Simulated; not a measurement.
## Simulated STM of Cr monolayer on Rh(100), started ferromagnetic

Wanted: filled- and empty-state images of Cr monolayer on Rh(100), started ferromagnetic.

Method: plane-wave DFT, PBE, built-in PAW, in the first sound run; inputs show where later runs differ.

In doubt: warnings of the run leave room for a lower electronic state, so energies may not be the lowest and differences between runs may mislead.

**1. The starting structure**

The cell holds 10 atoms: 8 Rh and 2 Cr. Its edges and angles: a = 3.800 Å, b = 3.800 Å, c = 24.576 Å, α = 90.0°, β = 90.0°, γ = 90.0°. Vacuum lies along c.

**2. Relaxing the slab**

The structure is relaxed first, because levels and dipoles at a surface follow the positions of the outer atoms.

input.yaml

```yaml
crystal:
  lattice:
    - [3.8, 0.0, 0.0]
    - [0.0, 3.8, 0.0]
    - [0.0, 0.0, 24.575915493]
  atoms:
    - { symbol: Rh, position: [0.0, 0.0, 0.3458670747] }
    - { symbol: Rh, position: [0.5, 0.5, 0.3458670747] }
    - { symbol: Rh, position: [0.0, 0.5, 0.4231785385] }
    - { symbol: Rh, position: [0.5, 0.0, 0.4231785385] }
    - { symbol: Rh, position: [0.0, 0.0, 0.5004900022] }
    - { symbol: Rh, position: [0.5, 0.5, 0.5004900022] }
    - { symbol: Rh, position: [0.0, 0.5, 0.577801466] }
    - { symbol: Rh, position: [0.5, 0.0, 0.577801466] }
    - { symbol: Cr, position: [0.0, 0.0, 0.6541329253], spin: 3.0 }
    - { symbol: Cr, position: [0.5, 0.5, 0.6541329253], spin: 3.0 }
magnetization:
  spin_polarized: true
kpoints:
  mp_grid: { grid: [7, 7, 1] }
hamiltonian:
  xc: pbe
scf:
  occupations: { method: fermi_dirac, width: 0.1 }
  convergence: { dr2_threshold: 1.0e-08 }
efield:
  axis: 3
  dipole_correction: true
  ramp_position: 0.97
  ramp_width: 0.06
relax:
  f_tol: 0.015
  max_steps: 90
  constraints: [{ sites: [0, 1, 2, 3] }]
output:
  write_potential: true
  write_density: true
  volumetric_format: npy
```

The run is started by

```sh
$ dft run input.yaml --threads 4 --pin off --max-ram 12288MiB --backend cpu --events-out ev --progress --plain --runs-dir out
```

Numbers of over 12 decimals in the logs are rounded to 6 here.

The program printed:

```text
Engine: dft, aarch64-unknown-linux-gnu
Pseudopotentials: kind: paw
Pseudopotential: Rh, paw, valence charge 17, recommended cutoff 420 eV (normal), Rh.paw
Pseudopotential: Cr, paw, valence charge 14, recommended cutoff 420 eV (normal), Cr.paw
Functional definition: PBE
  parameter kappa = 0.804
  parameter beta = 0.066725
  exchange = pbe_x(kappa = kappa, mu = beta*pi^2/3)
  correlation = pbe_c(beta = beta)
Crystal: 10 atoms, lattice volume = 354.876 Å³
Basis set: ecut = 420 eV, 6923 PW (Γ), exchange–correlation on 54×54×360 points (8 copies of the dense FFT grid, shifted against one another)
Bands: 102, of which v1, the nominal top of the filled ones, is band 82 counted from 1 (81 counted from 0)
Symmetry: 16 space group operations
k-points: 10 of 49
Non-local potential: Rh, projectors of the file, l = 0: 3, l = 1: 2, l = 2: 2, l = 3: 1
Non-local potential: Cr, projectors of the file, l = 0: 3, l = 1: 2, l = 2: 3, l = 3: 1
PAW form: soft (Blöchl's): semilocal exchange-correlation on the pseudo side does not see the compensation charge
PAW one-centre angular grid: Rh, 590 points (default); XC on 64 Gauss nodes
PAW one-centre angular grid: Cr, 590 points (default); XC on 64 Gauss nodes
Initial density: superposition of atomic densities (neutral atoms: chi_scale 0, normalization atom)
Starting moments: Σ|m| = 6 μB on 2 of 10 sites
Initial wavefunctions: pseudopotential atomic-orbital guess
Functional: x = pbe(κ = 0.804, μ = 0.219515), c = pbe(β = 0.066725)
SCF iter   1: F=—  HF=-57978.691814 eV  |F-HF|=—  |Δ(HF+E_count)|=         —  Δρ=3.95e-2 (↑3.95e-2 ↓3.40e-2)  dr2=2.84e1  dr2_m=1.53e-1  M=5.419 μB ∫|m|=5.992 μB  β_m=1.00  ethr=3.10e-3  p=-0.000 e·Å  D=-6.32e-7 V/Å  ΔV_dip=0.00 eV  dr2_dipole=2.43e-1  V_vac-E_F(+/−)=5.81/5.81 eV  ⟨swp⟩=7.5  Hψ=8744  notcnv=0  defer=6
Mixer restart at iter 1: flushing history
efield: sawtooth ramp at fractional position 0.9700 (set: `efield.ramp_position`, or a place that a band, a saddle search or an elastic batch's reference lends), width 0.0600; the density the first Hamiltonian is built on has a dipole p = -0.000 e·Å; the dipole correction subtracts the counter field D = -6.32e-7 V/Å, which shifts the + side's vacuum level by +0.00 eV against the − side's; the planar-averaged density in the ramp window peaks in size at 3.8e-6 e/Å³
preconditioner: auto → LDOS  [metal: Δε(μ)=0.011 eV  Ē_g=5.485 eV  σ=0.100 eV  W_gap=0.03  n_scr=90 (ndim 8)  ℏωp=18.1 eV  f_vac=0.550  D(μ)=15.08/eV (n_scr^D=132)]
spin=Collinear: LDOS preconditioning applied to the charge; magnetization (m = ρ↑ − ρ↓) channel mixes plain (no charge-response kernel on spin).
SCF iter   2: F=—  HF=-57973.939254 eV  |F-HF|=—  |Δ(HF+E_count)|=    4.75e0  Δρ=1.89e-2 (↑1.36e-2 ↓1.89e-2)  dr2=6.91e0  dr2_m=7.44e-2  M=5.696 μB ∫|m|=6.364 μB  β_m=0.38  ethr=3.10e-3  p=0.018 e·Å  D=9.00e-3 V/Å  ΔV_dip=-0.22 eV  dr2_dipole=2.11e-1  V_vac-E_F(+/−)=5.32/5.54 eV  ⟨swp⟩=3.4  Hψ=4754  notcnv=0  defer=42
density mixer auto → msr1: a metal under ldos (density of states about μ 3.03 of a free-electron gas's, 90 screened modes)
SCF iter   3: F=—  HF=-57973.288545 eV  |F-HF|=—  |Δ(HF+E_count)|=   6.51e-1  Δρ=1.02e-2 (↑7.69e-3 ↓1.02e-2)  dr2=7.82e-1  dr2_m=1.50e-1  M=5.818 μB ∫|m|=6.621 μB  β_m=0.61  ethr=3.10e-3  p=0.048 e·Å  D=2.42e-2 V/Å  ΔV_dip=-0.60 eV  dr2_dipole=5.65e-2  V_vac-E_F(+/−)=4.74/5.34 eV  ⟨swp⟩=2.4  Hψ=3212  notcnv=0  defer=42
SCF iter   4: F=—  HF=-57973.369327 eV  |F-HF|=—  |Δ(HF+E_count)|=   8.08e-2  Δρ=3.17e-3 (↑3.17e-3 ↓2.76e-3)  dr2=5.83e-2  dr2_m=2.49e-2  M=5.887 μB ∫|m|=6.795 μB  β_m=0.69  ethr=4.77e-4  p=0.068 e·Å  D=3.45e-2 V/Å  ΔV_dip=-0.85 eV  dr2_dipole=9.72e-3  V_vac-E_F(+/−)=4.25/5.10 eV  ⟨swp⟩=2.6  Hψ=3174  notcnv=0  defer=38
SCF iter   5: F=—  HF=-57973.476308 eV  |F-HF|=—  |Δ(HF+E_count)|=         —  Δρ=1.12e-2 (↑1.12e-2 ↓8.56e-3)  dr2=4.64e-2  dr2_m=3.11e-1  M=6.635 μB ∫|m|=7.636 μB  β_m=0.69  ethr=3.55e-5  p=0.070 e·Å  D=3.58e-2 V/Å  ΔV_dip=-0.88 eV  dr2_dipole=1.92e-3  V_vac-E_F(+/−)=4.20/5.08 eV  ⟨swp⟩=2.1  Hψ=3324  notcnv=0  defer=37
SCF iter   6: F=—  HF=-57973.435276 eV  |F-HF|=—  |Δ(HF+E_count)|=   4.10e-2  Δρ=2.89e-3 (↑2.89e-3 ↓2.68e-3)  dr2=5.04e-2  dr2_m=1.64e-2  M=6.688 μB ∫|m|=7.785 μB  β_m=0.76  ethr=2.83e-5  p=0.077 e·Å  D=3.95e-2 V/Å  ΔV_dip=-0.97 eV  dr2_dipole=1.81e-3  V_vac-E_F(+/−)=4.04/5.01 eV  ⟨swp⟩=2.1  Hψ=3831  notcnv=0  defer=37
SCF iter   7: F=—  HF=-57973.429307 eV  |F-HF|=—  |Δ(HF+E_count)|=   5.97e-3  Δρ=1.43e-3 (↑1.43e-3 ↓1.05e-3)  dr2=2.58e-2  dr2_m=3.70e-3  M=6.795 μB ∫|m|=7.934 μB  β_m=0.74  ethr=2.83e-5  p=0.075 e·Å  D=3.84e-2 V/Å  ΔV_dip=-0.94 eV  dr2_dipole=6.59e-3  V_vac-E_F(+/−)=4.06/5.00 eV  ⟨swp⟩=2.0  Hψ=3653  notcnv=0  defer=37
SCF iter   8: F=—  HF=-57973.428014 eV  |F-HF|=—  |Δ(HF+E_count)|=   1.29e-3  Δρ=6.78e-4 (↑6.78e-4 ↓5.04e-4)  dr2=6.64e-3  dr2_m=7.02e-4  M=6.768 μB ∫|m|=7.926 μB  β_m=0.80  ethr=1.57e-5  p=0.077 e·Å  D=3.95e-2 V/Å  ΔV_dip=-0.97 eV  dr2_dipole=2.52e-3  V_vac-E_F(+/−)=4.03/5.00 eV  ⟨swp⟩=2.4  Hψ=3542  notcnv=0  defer=37
SCF iter   9: F=—  HF=-57973.430117 eV  |F-HF|=—  |Δ(HF+E_count)|=   2.10e-3  Δρ=8.77e-4 (↑8.77e-4 ↓5.92e-4)  dr2=3.89e-3  dr2_m=1.51e-3  M=6.842 μB ∫|m|=8.013 μB  β_m=0.65  ethr=4.05e-6  p=0.079 e·Å  D=4.05e-2 V/Å  ΔV_dip=-1.00 eV  dr2_dipole=6.45e-4  V_vac-E_F(+/−)=4.03/5.03 eV  ⟨swp⟩=2.3  Hψ=3458  notcnv=0  defer=37
SCF iter  10: F=—  HF=-57973.429668 eV  |F-HF|=—  |Δ(HF+E_count)|=   4.49e-4  Δρ=2.22e-4 (↑2.22e-4 ↓1.11e-4)  dr2=1.62e-4  dr2_m=7.69e-5  M=6.864 μB ∫|m|=8.049 μB  β_m=0.65  ethr=2.37e-6  p=0.080 e·Å  D=4.08e-2 V/Å  ΔV_dip=-1.00 eV  dr2_dipole=4.53e-5  V_vac-E_F(+/−)=4.02/5.02 eV  ⟨swp⟩=2.0  Hψ=2817  notcnv=0  defer=37
SCF iter  11: F=—  HF=-57973.429663 eV  |F-HF|=—  |Δ(HF+E_count)|=   5.72e-6  Δρ=8.14e-5 (↑8.14e-5 ↓8.08e-5)  dr2=9.87e-6  dr2_m=1.94e-5  M=6.867 μB ∫|m|=8.052 μB  β_m=0.69  ethr=9.89e-8  p=0.081 e·Å  D=4.11e-2 V/Å  ΔV_dip=-1.01 eV  dr2_dipole=8.03e-8  V_vac-E_F(+/−)=4.02/5.03 eV  ⟨swp⟩=2.6  Hψ=3827  notcnv=0  defer=37
SCF iter  12: F=—  HF=-57973.429672 eV  |F-HF|=—  |Δ(HF+E_count)|=   8.91e-6  Δρ=2.84e-5 (↑2.84e-5 ↓2.61e-5)  dr2=5.40e-6  dr2_m=1.88e-6  M=6.866 μB ∫|m|=8.046 μB  β_m=0.75  ethr=6.02e-9  p=0.081 e·Å  D=4.11e-2 V/Å  ΔV_dip=-1.01 eV  dr2_dipole=5.44e-8  V_vac-E_F(+/−)=4.02/5.03 eV  ⟨swp⟩=2.8  Hψ=3997  notcnv=0  defer=37
[...]
SCF iter   6: F=—  HF=-57973.682119 eV  |F-HF|=—  |Δ(HF+E_count)|=   1.77e-6  Δρ=2.79e-5 (↑2.79e-5 ↓1.65e-5)  dr2=2.17e-6  dr2_m=1.36e-6  M=6.364 μB ∫|m|=7.316 μB  β_m=0.63  ethr=4.18e-9  p=0.083 e·Å  D=4.24e-2 V/Å  ΔV_dip=-1.04 eV  dr2_dipole=1.02e-7  V_vac-E_F(+/−)=3.98/5.02 eV  ⟨swp⟩=2.4  Hψ=3235  notcnv=0  defer=39
SCF iter   7: F=—  HF=-57973.682118 eV  |F-HF|=—  |Δ(HF+E_count)|=   6.47e-7  Δρ=3.28e-6 (↑3.28e-6 ↓2.46e-6)  dr2=5.67e-7  dr2_m=1.66e-8  M=6.365 μB ∫|m|=7.316 μB  β_m=0.64  ethr=1.32e-9  p=0.083 e·Å  D=4.24e-2 V/Å  ΔV_dip=-1.04 eV  dr2_dipole=2.55e-7  V_vac-E_F(+/−)=3.98/5.02 eV  ⟨swp⟩=2.3  Hψ=3162  notcnv=0  defer=39
SCF iter   8: F=—  HF=-57973.682118 eV  |F-HF|=—  |Δ(HF+E_count)|=   3.91e-8  Δρ=2.83e-6 (↑2.83e-6 ↓1.82e-6)  dr2=1.46e-7  dr2_m=1.28e-8  M=6.365 μB ∫|m|=7.316 μB  β_m=0.64  ethr=3.46e-10  p=0.083 e·Å  D=4.24e-2 V/Å  ΔV_dip=-1.04 eV  dr2_dipole=5.85e-8  V_vac-E_F(+/−)=3.98/5.02 eV  ⟨swp⟩=1.7  Hψ=2472  notcnv=0  defer=39
SCF iter   9: F=—  HF=-57973.682118 eV  |F-HF|=—  |Δ(HF+E_count)|=   8.79e-9  Δρ=9.38e-7 (↑7.71e-7 ↓9.38e-7)  dr2=1.02e-8  dr2_m=1.82e-9  M=6.365 μB ∫|m|=7.316 μB  β_m=0.68  ethr=8.88e-11  p=0.083 e·Å  D=4.24e-2 V/Å  ΔV_dip=-1.04 eV  dr2_dipole=4.09e-9  V_vac-E_F(+/−)=3.98/5.02 eV  ⟨swp⟩=1.8  Hψ=2568  notcnv=0  defer=39
SCF iter  10: F=—  HF=-57973.682118 eV  |F-HF|=—  |Δ(HF+E_count)|=   5.10e-9  Δρ=5.20e-7 (↑5.20e-7 ↓4.86e-7)  dr2=5.83e-10  dr2_m=7.62e-10  M=6.365 μB ∫|m|=7.316 μB  β_m=0.79  ethr=6.24e-12  p=0.083 e·Å  D=4.24e-2 V/Å  ΔV_dip=-1.04 eV  dr2_dipole=1.18e-10  V_vac-E_F(+/−)=3.98/5.02 eV  ⟨swp⟩=2.2  Hψ=3078  notcnv=0  defer=39
SCF iter  11: F=—  HF=-57973.682118 eV  |F-HF|=—  |Δ(HF+E_count)|=   1.54e-9  Δρ=4.62e-7 (↑4.62e-7 ↓3.14e-7)  dr2=1.23e-8  dr2_m=1.05e-10  M=6.365 μB ∫|m|=7.316 μB  β_m=0.70  ethr=1.00e-12  p=0.083 e·Å  D=4.24e-2 V/Å  ΔV_dip=-1.04 eV  dr2_dipole=4.30e-9  V_vac-E_F(+/−)=3.98/5.02 eV  ⟨swp⟩=3.0  Hψ=4123  notcnv=0  defer=39
SCF iter  12: F=-57973.682118 eV  HF=-57973.682118 eV  |F-HF|=1.22e-9  |Δ(HF+E_count)|=  3.06e-10  Δρ=1.92e-7 (↑1.92e-7 ↓1.36e-7)  dr2=1.07e-9  dr2_m=2.97e-11  M=6.365 μB ∫|m|=7.316 μB  ethr=1.00e-12  p=0.083 e·Å  D=4.24e-2 V/Å  ΔV_dip=-1.04 eV  dr2_dipole=3.09e-10  V_vac-E_F(+/−)=3.98/5.02 eV  ⟨swp⟩=5.7  Hψ=11449  notcnv=0
SCF 5 converged in 12 iterations: F = -57973.682118 eV  dr2 = 1.07e-9
relax step   5: F+E_penalty+E_count = -57973.68211842 eV  Δ(F+E_penalty+E_count) = -9.820e-4 eV  max|allowed force component| = 1.435e-2 eV/Å  Δτ_max = 0.0127 Å  (12 SCF iters, accepted)
NSCF: frozen V_eff on 10 k-points
the band table was solved once a step of the walk had ended and its energy, with any forces and stress, was formed, with the checks that follow a solve (9675 applications of the Hamiltonian). They found nothing against the state; the energy, forces and stress were not computed again (output.eigenvalues in the input reference)
WARN: The output density's exchange-correlation potential varies sharply where the density is thin. Do not read a vacuum level from v_tot or v_xc, or from such a field of the output density. On a cell that repeats whose density bears no net charge and no dipole along the vacuum's axis use v_es (v_loc + v_h of the components); under efield.dipole_correction with no amplitude use v_es + v_field, which holds any externa [...]
WARN: an SCF from antiferromagnetic starting moments (0.00, 0.00, 0.00, 0.00, 0.00, 0.00, 0.00, 0.00, -3.00, 3.00 Bohr magnetons, atom by atom) was not made, by what the run has read of turns of its moments that order reads lower: the deck asks for what bars it, or types moments that do (magnetization.spin_polarized, in the input reference, names some of the keys), or the run goes by scf.lower_state_search: light, the default, which as a rule tries one only behind a close that has lost an order of both signs, or on which an open d or half-filled 4f shell of a PAW file has lost a moment that was set nearer to Hund's than to what is left; [rest of the remark cut]
SCF converged after 12 iterations
Magnetization: 6.3649 μB (85.1824 up, 78.8176 down)
Absolute magnetization: 7.3043 μB (∫|ρ↑−ρ↓|, with the PAW one-centre terms)
Spin contamination: 0.9740 ħ² per cell (⟨S²⟩ above its minimum at these occupations)
Per-site moments (μB) at R_I (Å): [(-0.0060942, 1.108390), (-0.0060942, 1.108390), (-0.022684, 1.108264), (-0.022684, 1.108264), (-0.045890, 1.108264), (-0.045890, 1.108264), (-0.089645, 1.046866), (-0.089645, 1.046866), (2.764258, 1.046866), (2.764258, 1.046866)]
Free energy (F): -57973.682118 eV
Harris-Foulkes:  -57973.682118 eV  (|F-HF|=1.22e-9)
Internal energy: -57973.214892 eV  (E = F + TS)
E sigma→0 (E₀):  -57973.448505 eV
Entropy (-TS):   -0.467226 eV (-46.723 meV/atom)
Fermi energy:    5.505713 eV
Dipole field:    D = 0.042381 V/Å  (p = 0.083117 e·Å, saw-weighted, corrected)
Work function:   Φ+ = 3.9776 eV   Φ− = 5.0191 eV
Levels:          The Fermi level and band energies are counted from a zero that moves with the ramp; work functions are not
--- Per-component energies (eV) ---
  E_band       = -3619.802412
  E_kinetic    = 5267.594227
  E_local      = -284917.251198  (includes V_loc(G=0)·N_el)
  E_nonlocal   = 3008.888869
  E_hartree    = 139128.037236
  E_xc         = -2047.669476
  E_vxc        = -2575.334718  (∫ρ·V_xc dr)
  E_paw        = -31094.028488  (= ΣΔE_a)
  E_vpaw       = -2660.549578  (= ΣTr[D̂ρ^β])
  E_aug_tail   = 0.007679  (compensation charges beyond the density's cutoff)
  E_efield     = 0.001761  (sawtooth field / dipole correction)
  E_vefield    = 0.770962  (∫n·V_field dr)
  E_ewald      = 112681.204497
  E_smearing   = -0.467226  (= −TS)
  E_closure    = 0.000000  (closes the sum)
  Σ components = -57973.682118   (vs F -57973.682118, Δ=0.00e0)
--- Forces (eV/Å), atoms counted from 1 ---
  atom   1  Rh     0.00000000     0.00000000     0.27315496
  atom   2  Rh     0.00000000     0.00000000     0.27315496
  atom   3  Rh    -0.00000000     0.00000000    -0.27401207
  atom   4  Rh    -0.00000000     0.00000000    -0.27401207
  atom   5  Rh    -0.00000000    -0.00000000    -0.00693907
  atom   6  Rh    -0.00000000    -0.00000000    -0.00693907
  atom   7  Rh     0.00000000     0.00000000     0.01434641
  atom   8  Rh     0.00000000     0.00000000     0.01434641
  atom   9  Cr    -0.00000000    -0.00000000    -0.00655849
  atom  10  Cr    -0.00000000    -0.00000000    -0.00655849
  max |Σ_I F_I| component: 1.65e-5 eV/Å
--- Band table (eV; the first three rows and the last of 20) ---
  k-point 0 ↑: bands = [... 78 lower, 5.5871, 5.5871, 5.5991, 5.6811, 5.6811, 5.7626, 5.8381, 6.0430, ... 16 higher]
  k-point 1 ↑: bands = [... 78 lower, 5.3484, 5.3860, 5.4233, 5.5383, 5.6313, 5.6671, 5.6756, 5.7658, ... 16 higher]
  k-point 2 ↑: bands = [... 78 lower, 4.7646, 4.8261, 4.8715, 5.0388, 5.1873, 5.2940, 5.4019, 5.4666, ... 16 higher]
  k-point 9 ↓: bands = [... 78 lower, 5.6869, 5.7269, 5.8166, 5.8505, 5.8852, 5.8941, 5.9058, 6.4727, ... 16 higher]
--- Relaxed structure (5 steps of the walk, 5 accepted, 0 SCFs on fresh bases) ---
  F+E_penalty+E_count = -57973.68211842 eV   max|allowed force component| = 1.435e-2 eV/Å
  atoms:
    - { symbol: Rh, position: [0.0, 0.0, 0.3458670747] }
    - { symbol: Rh, position: [0.500000, 0.500000, 0.3458670747] }
    - { symbol: Rh, position: [0.0, 0.500000, 0.4231785385] }
    - { symbol: Rh, position: [0.500000, 0.0, 0.4231785385] }
    - { symbol: Rh, position: [0, 0, 0.500472] }
    - { symbol: Rh, position: [0.500000, 0.500000, 0.500472] }
    - { symbol: Rh, position: [7.275554090325183e-18, 0.500000, 0.583592] }
    - { symbol: Rh, position: [0.500000, 0, 0.583592] }
    - { symbol: Cr, position: [-2.614821246237171e-18, 0, 0.652052] }
    - { symbol: Cr, position: [0.500000, 0.500000, 0.652052] }
```

Wall time 3.1 min (4 threads of Arm Neoverse V1, shared host); peak memory 1.3 GiB.

Relaxation path:

| step | energy less that of the first step (eV) | largest force component (eV/Å) |
| --- | --- | --- |
| 1 | 0.0000 | 1.3952 |
| 2 | -0.2240 | 0.3227 |
| 3 | -0.2459 | 0.2093 |
| 4 | -0.2515 | 0.0778 |
| 5 | -0.2524 | 0.0143 |

Forces are held to the 16 operations that the run works with; a distortion that breaks them can't arise in this run.

The atoms that moved most (Å):

| atom | dx | dy | dz | length |
| --- | --- | --- | --- | --- |
| Rh7 | 0.000 | 0.000 | 0.142 | 0.142 |
| Rh8 | 0.000 | 0.000 | 0.142 | 0.142 |
| Cr10 | 0.000 | 0.000 | -0.051 | 0.051 |
| Cr9 | 0.000 | 0.000 | -0.051 | 0.051 |

Final coordinates:

```cif
data_structure
_symmetry_space_group_name_H-M 'P 1'
_symmetry_Int_Tables_number 1
_cell_length_a 3.8000
_cell_length_b 3.8000
_cell_length_c 24.5759
_cell_angle_alpha 90.000
_cell_angle_beta 90.000
_cell_angle_gamma 90.000
_cell_volume 354.88
loop_
_atom_site_label
_atom_site_type_symbol
_atom_site_fract_x
_atom_site_fract_y
_atom_site_fract_z
_atom_site_occupancy
Rh1 Rh 0.00000 0.00000 0.34587 1
Rh2 Rh 0.50000 0.50000 0.34587 1
Rh3 Rh 0.00000 0.50000 0.42318 1
Rh4 Rh 0.50000 0.00000 0.42318 1
Rh5 Rh 0.00000 0.00000 0.50047 1
Rh6 Rh 0.50000 0.50000 0.50047 1
Rh7 Rh 0.00000 0.50000 0.58359 1
Rh8 Rh 0.50000 0.00000 0.58359 1
Cr9 Cr 0.00000 0.00000 0.65205 1
Cr10 Cr 0.50000 0.50000 0.65205 1
```

This step gave:

```yaml
energy_at_zero_smearing: -57973.4485 eV
total_moment: 6.365 μB
work_function_upper_face: 3.978 eV
work_function_lower_face: 5.019 eV
dipole_along_the_normal: 0.08312 e·Å
step_between_the_vacuum_levels: -1.042 eV
```

Site moment by atom:

| atom | site moment (μB) |
| --- | --- |
| Rh1 | -0.01 |
| Rh2 | -0.01 |
| Rh3 | -0.02 |
| Rh4 | -0.02 |
| Rh5 | -0.05 |
| Rh6 | -0.05 |
| Rh7 | -0.09 |
| Rh8 | -0.09 |
| Cr9 | 2.76 |
| Cr10 | 2.76 |

The relaxation took 5 steps and lowered the energy by 0.25 eV; the largest force on the free atoms ends at 0.014 eV/Å.

The work function of the upper face is 3.98 eV.

(Part 1 of 5 ends here.)

[Logs are printed without paths, hosts, clocks, repeated set-up lines and the standing remarks that a program may print on its own settings, such as how far it seeks lower states.]

[Hosts, paths, dates, database ids (printed as entryN), source tags and the programs' standing remarks are cut or masked in the printed files.]
